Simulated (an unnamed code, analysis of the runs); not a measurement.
# Scatterers in a linear C chain, part 5 of 6

Wanted: T(E), conductance and thermopower of the chain with each of a few defects.

unnamed code; DFT PBE, plane waves, PAW; relaxation of a chain's period (the session's first sound run).

So far, conductance of the junction (G₀): step 5 (the open system, 17 atoms, spin none, defect C set into the …) 2.00.

## Step 8: Transmission, 18 atoms, spin collinear, defect NO placed at the side, top site

This step: DFT PBE, plane waves, PAW; transmission of a junction in a chain (unnamed code).

The transmission is computed for this geometry, now with spin, unlike the transmission run before, since moments are present or seeded here.

input.yaml reads:

```yaml
crystal:
  lattice:
    - [7.5, 0.0, 0.0]
    - [0.0, 7.5, 0.0]
    - [0.0, 0.0, 20.5202488107]
  atoms:
    - { symbol: C, position: [0.5, 0.5, 0.0] }
    - { symbol: C, position: [0.5, 0.5, 0.0625] }
    - { symbol: C, position: [0.5, 0.5, 0.125] }
    - { symbol: C, position: [0.5, 0.5, 0.1875] }
    - { symbol: C, position: [0.5, 0.5040856435, 0.2509418981], spin: -0.07 }
    - { symbol: C, position: [0.5, 0.5110812032, 0.3129866714], spin: 0.15 }
    - { symbol: C, position: [0.5, 0.525677425, 0.376783551] }
    - { symbol: C, position: [0.5, 0.5391983625, 0.4381082049], spin: 0.14 }
    - { symbol: C, position: [0.5, 0.5963152543, 0.5010749154] }
    - { symbol: C, position: [0.5, 0.5226629985, 0.561404643], spin: 0.14 }
    - { symbol: C, position: [0.5, 0.5180984533, 0.6231097162] }
    - { symbol: C, position: [0.5, 0.5066129387, 0.6869631237], spin: 0.15 }
    - { symbol: C, position: [0.5, 0.5022389999, 0.7490440585], spin: -0.07 }
    - { symbol: C, position: [0.5, 0.5, 0.8125] }
    - { symbol: C, position: [0.5, 0.5, 0.875] }
    - { symbol: C, position: [0.5, 0.5, 0.9375] }
    - { symbol: "N", position: [0.5, 0.8156570398, 0.502961553] }
    - { symbol: O, position: [0.5, 0.8828441111, 0.5548469872] }
magnetization:
  spin_polarized: true
kpoints:
  mp_grid: { grid: [1, 1, 6] }
scf:
  occupations: { method: fermi_dirac, width: 0.05 }
hamiltonian:
  xc: pbe
output:
  transmission:
    e_range: [-2, 2]
    de: 0.035
    kmesh: [1, 1]
    reduced_basis: true
    leads: [[15, 0]]
  dos: { projected: true, e_range: [-4, 3] }
  write_potential: true
  write_density: true
  volumetric_format: npy
```

The run is started by

```console
> dft run input.yaml --threads 4 --pin off --max-ram 8192MiB --backend cpu --events-out ev --progress --plain --runs-dir out
```

Numbers of over 12 decimals in the logs are rounded to 6 here.

Log:

```text
[...]
Crystal: 18 atoms, lattice volume = 1154.264 Å³
Basis set: ecut = 420 eV, 22613 PW (Γ)
Bands: 56, of which v1, the nominal top of the filled ones, is band 38 counted from 1 (37 counted from 0)
Symmetry: 2 space group operations
[...]
k-points: 4 of 6 (time reversal used)
[...]
Starting moments: Σ|m| = 0.72 μB on 6 of 18 sites
[...]
SCF iter   1: F=—  HF=-4960.044210 eV  |F-HF|=—  |Δ(HF+E_count)|=         —  Δρ=2.66e-2 (↑2.58e-2 ↓2.66e-2)  dr2=3.73e1  dr2_m=1.38e-2  M=0.091 μB ∫|m|=0.288 μB  β_m=0.30  ethr=3.10e-3  ⟨swp⟩=5.5  Hψ=1972  notcnv=0  defer=37
[...]
SCF iter  16: F=—  HF=-4947.309088 eV  |F-HF|=—  |Δ(HF+E_count)|=   1.86e-3  Δρ=2.81e-4 (↑2.76e-4 ↓2.81e-4)  dr2=1.34e-3  dr2_m=6.46e-4  M=0.844 μB ∫|m|=1.402 μB  β_m=0.30  ethr=1.85e-7  ⟨swp⟩=3.1  Hψ=793  notcnv=0  defer=62
[...]
spin-set hold released at iteration 16 (site moments' squared step at or under half its running peak, from the soft ceiling on): the magnetisation degrees of freedom join the quasi-Newton model from the next iteration; the mixer history was flushed
SCF iter  17: F=—  HF=-4947.310079 eV  |F-HF|=—  |Δ(HF+E_count)|=   9.91e-4  Δρ=2.52e-4 (↑2.52e-4 ↓2.51e-4)  dr2=3.21e-3  dr2_m=4.71e-4  M=0.841 μB ∫|m|=1.421 μB  β_m=0.28  ethr=1.85e-7  ⟨swp⟩=2.6  Hψ=692  notcnv=0  defer=62
[...]
SCF iter  33: F=-4947.312303 eV  HF=-4947.312303 eV  |F-HF|=4.60e-9  |Δ(HF+E_count)|=  5.78e-10  Δρ=1.89e-7 (↑1.64e-7 ↓1.89e-7)  dr2=5.22e-9  dr2_m=1.42e-10  M=0.930 μB ∫|m|=1.779 μB  ethr=1.27e-11  ⟨swp⟩=2.9  Hψ=801  notcnv=0
SCF 1 converged in 33 iterations: F = -4947.312303 eV  dr2 = 5.22e-9
[...]
transmission: 52 of 312 steps passed
transmission: 78 of 312 steps passed
[...]
transmission: 312 of 312 steps passed
[...]
SCF converged after 33 iterations
Magnetization: 0.9300 μB (37.9650 up, 37.0350 down)
Absolute magnetization: 1.7792 μB (∫|ρ↑−ρ↓|, with the PAW one-centre terms)
[...]
Per-site moments (μB) at R_I (Å): [(-0.026090, 0.529038), (0.055504, 0.529038), (-0.025473, 0.529038), (0.056506, 0.529038), (-0.023511, 0.525630), (0.052727, 0.525630), (-0.019238, 0.520772), (0.047877, 0.520772), (-0.013347, 0.559198), (0.047438, 0.522500), (-0.018680, 0.522500), (0.052520, 0.525665), (-0.023146, 0.525665), (0.056277, 0.529038), (-0.025277, 0.529038), (0.055435, 0.529038), (0.022250, 0.485894), (0.014309, 0.485894)]
Free energy (F): -4947.312303 eV
[...]
Internal energy: -4947.280503 eV  (E = F + TS)
E sigma→0 (E₀):  -4947.296403 eV
Entropy (-TS):   -0.031799 eV (-1.767 meV/atom)
Fermi energy:    -3.634689 eV
[...]
--- Band table (eV; the first three rows and the last of 8) ---
  k-point 0 ↑: bands = [... 34 lower, -5.4954, -4.3308, -3.8755, -3.8451, -3.7589, -2.6302, -2.3150, -0.8588, ... 14 higher]
  k-point 1 ↑: bands = [... 34 lower, -5.3851, -4.4379, -4.1956, -3.7772, -3.4707, -2.5905, -2.3077, -1.2647, ... 14 higher]
  k-point 2 ↑: bands = [... 34 lower, -5.1651, -4.6579, -4.5704, -3.6782, -3.2297, -2.4391, -2.2918, -1.7098, ... 14 higher]
  k-point 3 ↓: bands = [... 34 lower, -4.8830, -4.8158, -4.7418, -3.3125, -3.0611, -2.1639, -2.1505, -2.0093, ... 14 higher]
--- Transmission ---
  basis      : 497 plane waves across, 26 finite elements along
  points     : 1, standing for a mesh of 1 x 1
  unconverged: the k-mesh may be too coarse, since an axis without vacuum has one point: set a kmesh with more there, and mesh_tolerance
[...]
filled         : 24.8 meV over the level at which it is neutral
    channels       : 2.000000e0 up, 2.000000e0 down
[...]
junction   : crystal 0 to crystal 0, 0.11 to 19.35 Å
    transmission   : 9.658118e-1 up, 7.425335e-1 down
    error estimate : 8.471486e-5 up, 4.463395e-5 down from the reduction of the transverse basis, at the most 1.966735e-4 at -0.985000 eV
    conductance    : 1.1711e14 S/m² at 300 K (1.1704e14 on every other energy)
[...]
resistance     : 4.8039e-3 Ω µm² beyond half of each lead's own
```

The job ended after 71 s (4 threads of Arm Neoverse V1, shared host; peak memory 1.9 GiB).

This step gave:

```
energy at zero smearing                                       : -4947.2964 eV
total moment                                                  : 0.9300 μB
absolute moment                                               : 1.779 μB
transmission at the energy nearest the Fermi level, spin up   : 0.9658
transmission at the energy nearest the Fermi level, spin down : 0.7425
channels at the energy nearest the Fermi level, spin up       : 2
channels at the energy nearest the Fermi level, spin down     : 2
step of the lead's Hamiltonian                                : 83.6 meV
conductance of the junction                                   : 0.8502 G₀
```

Transmission against energy, zero at the Fermi level:

```
energy (eV)  spin up  spin down
      -2.00     1.47       1.36
      -1.90     1.55       1.39
      -1.79     1.64       1.42
      -1.69     1.73       1.47
      -1.58     1.82       1.53
      -1.48     1.89       1.61
      -1.37     1.94       1.71
      -1.23     1.98       1.88
      -1.16     1.99       1.96
      -1.12     1.99       1.98
      -1.02     1.96       1.95
      -0.92     1.90       1.78
      -0.81     1.80       1.55
      -0.70     1.66       1.35
      -0.60     1.50       1.20
      -0.49     1.36       1.08
      -0.39     1.24      0.991
      -0.28     1.15      0.914
      -0.18     1.08      0.847
      -0.07     1.01      0.784
      -0.01    0.966      0.743
       0.07    0.912      0.701
       0.17    0.814      0.637
       0.28    0.690      0.566
       0.38    0.540      0.484
       0.48    0.374      0.385
       0.59    0.208      0.265
       0.69   0.0725      0.130
       0.80  0.00356     0.0203
       0.91   0.0348     0.0291
       1.01    0.173      0.219
       1.11    0.381      0.488
       1.22    0.596      0.703
       1.36    0.813      0.867
       1.47    0.911      0.930
       1.57    0.965      0.966
       1.68    0.992      0.987
       1.78     1.00      0.999
       1.89     1.01       1.01
       1.99     1.01       1.01
```

Table of open channels of the lead by energy, zero at the Fermi level:

```
energy (eV)  spin up  spin down
     -2.000        2          2
     -1.790        2          2
     -1.615        2          2
     -1.405        2          2
     -1.195        2          2
     -0.985        2          2
     -0.810        2          2
     -0.600        2          2
     -0.390        2          2
     -0.215        2          2
     -0.005        2          2
      0.205        2          2
      0.415        2          2
      0.590        2          2
      0.800        2          2
      1.010        2          2
      1.185        2          2
      1.395        2          2
      1.605        2          2
      1.815        2          2
```

Projected DOS an atom over height of the atomic layer and energy from the Fermi level. Layers: C C C C C C C C CN CO C C C C C C (hydrogen named only where alone); broadened by a Gaussian of 0.15 eV, since few k-points sample the long cell.

Values in states/eV, 22 rows by 16 columns, each cell a mean:
```
0.690 0.066 0.567 0.261 0.338 0.483 0.127 0.587 0.346 0.478 0.174 0.435 0.397 0.211 0.606 0.046
0.381 0.046 0.315 0.140 0.200 0.247 0.095 0.298 0.613 0.508 0.143 0.200 0.254 0.097 0.348 0.028
0.082 0.022 0.069 0.039 0.049 0.058 0.032 0.067 0.316 0.229 0.047 0.043 0.066 0.027 0.078 0.017
0.014 0.139 0.018 0.134 0.027 0.116 0.040 0.093 0.253 0.233 0.028 0.124 0.019 0.140 0.014 0.141
0.032 0.454 0.038 0.447 0.056 0.400 0.081 0.341 0.407 0.468 0.062 0.410 0.041 0.456 0.032 0.456
0.031 0.507 0.034 0.508 0.043 0.466 0.058 0.413 0.242 0.381 0.050 0.467 0.037 0.510 0.031 0.507
0.049 0.344 0.049 0.346 0.055 0.323 0.064 0.295 0.165 0.263 0.063 0.326 0.053 0.350 0.049 0.344
0.146 0.128 0.145 0.131 0.150 0.126 0.162 0.124 0.183 0.170 0.155 0.136 0.146 0.137 0.143 0.130
0.258 0.109 0.249 0.124 0.243 0.139 0.245 0.161 0.376 0.347 0.253 0.133 0.249 0.119 0.253 0.107
0.302 0.160 0.287 0.185 0.272 0.209 0.266 0.241 0.479 0.481 0.288 0.191 0.287 0.172 0.295 0.155
0.262 0.160 0.255 0.182 0.236 0.210 0.219 0.242 0.331 0.370 0.210 0.223 0.215 0.200 0.239 0.168
0.318 0.177 0.286 0.234 0.234 0.284 0.205 0.298 0.270 0.356 0.205 0.285 0.235 0.233 0.287 0.177
0.345 0.175 0.290 0.266 0.206 0.333 0.175 0.316 0.306 0.399 0.189 0.322 0.225 0.249 0.304 0.167
0.224 0.158 0.204 0.196 0.177 0.226 0.159 0.228 0.190 0.246 0.157 0.228 0.182 0.189 0.211 0.154
0.138 0.260 0.207 0.164 0.298 0.163 0.230 0.288 0.111 0.210 0.222 0.167 0.303 0.155 0.216 0.254
0.152 0.441 0.347 0.193 0.525 0.244 0.318 0.527 0.175 0.383 0.347 0.221 0.534 0.209 0.319 0.463
0.148 0.299 0.258 0.164 0.348 0.205 0.224 0.369 0.138 0.265 0.257 0.178 0.356 0.185 0.224 0.325
0.285 0.186 0.166 0.283 0.223 0.144 0.289 0.272 0.087 0.171 0.300 0.137 0.224 0.288 0.161 0.190
0.584 0.279 0.199 0.577 0.366 0.153 0.551 0.506 0.122 0.314 0.576 0.160 0.336 0.590 0.220 0.252
0.402 0.282 0.207 0.406 0.329 0.195 0.380 0.408 0.139 0.242 0.423 0.208 0.272 0.429 0.246 0.230
0.187 0.273 0.330 0.251 0.207 0.280 0.342 0.279 0.117 0.169 0.363 0.282 0.187 0.261 0.343 0.256
0.183 0.486 0.776 0.451 0.206 0.537 0.785 0.497 0.149 0.301 0.799 0.572 0.207 0.419 0.776 0.518
```
Columns: height of the atomic layer (Å) from 0 to 19.2 (not evenly spaced); rows upwards: energy from the Fermi level (eV) from -3.98 to 1.47.

The conductance is 0.850 G₀, with 2 spin-up and 2 spin-down channels open in the lead. The lead's Hamiltonian steps by 83.6 meV, which the program calls too much for a lead. The largest term of the program's error estimate is 11 %.

## Step 9: Landauer integrals, 18 atoms

This step: Landauer integrals over the computed T(E), interpolated linearly between its energies (analysis of the runs above).

This step gave:

* conductance at 300 K, interpolated from T(E): 0.8501 G₀
* thermopower at 300 K: 5.714 μV/K
* Lorenz number over L0: 0.9953
* spin polarisation of the transmission: 13.08 %

T(E) held rigid; rough near sharp steps of T(E). Conductance at 300 K against shift of the leads' level:

```
shift of the leads' level (eV)  conductance at 300 K (G₀)
                          -1.6                       1.66
                          -1.4                       1.81
                          -1.2                       1.95
                          -1.0                       1.93
                          -0.8                       1.66
                          -0.6                       1.35
                          -0.4                       1.13
                          -0.2                      0.977
                           0.0                      0.850
                           0.2                      0.697
                           0.4                      0.486
                           0.6                      0.224
                           0.8                     0.0238
                           1.0                      0.185
                           1.2                      0.606
                           1.4                      0.871
                           1.6                      0.972
```

T(E) held rigid; rough near sharp steps of T(E). Table of thermopower at 300 K by shift of the leads' level:

shift of the leads' level (eV), thermopower at 300 K (μV/K) and a bar from the least value:
```
     -1.6         -3 ############
     -1.4         -3 ############
     -1.2         -2 ############
     -1.0          3 #############
     -0.8          7 #############
     -0.6          7 #############
     -0.4          6 #############
     -0.2          5 #############
      0.0          6 #############
      0.2          9 ##############
      0.4         18 ###############
      0.6         43 ###################
      0.8        107 ##############################
      1.0        -74 
      1.2        -22 #########
      1.4         -7 ###########
      1.6         -2 ############
```

The two levels move by half the bias each and T(E) is held rigid. Current from the zero-bias T(E) against bias:

```
bias (V)  current from the zero-bias T(E) (μA)
   0.000                                     0
   0.100                                  6.58
   0.200                                  13.2
   0.300                                  19.7
   0.400                                  26.2
   0.500                                  32.7
   0.600                                  39.1
   0.700                                  45.4
   0.800                                  51.7
   0.900                                  57.9
   1.000                                  64.1
   1.100                                  70.2
   1.200                                  76.4
   1.300                                  82.5
   1.400                                  88.6
   1.500                                  94.9
   1.600                                   101
   1.700                                   108
   1.800                                   115
   1.900                                   122
   2.000                                   130
```

The thermopower is 5.71 μV/K. The Lorenz ratio is 1.00, where the Wiedemann-Franz law gives 1. Moving the level by up to 0.1 eV either way gives 5.0 to 7.1 μV/K.

(Part 5 of 6 ends here.)

[Logs are printed without paths, hosts, clocks, repeated set-up lines and the standing remarks that a program may print on its own settings, such as how far it seeks lower states.]

[Hosts, paths, dates, database ids (printed as entryN), source tags and the programs' standing remarks are cut or masked in the printed files.]
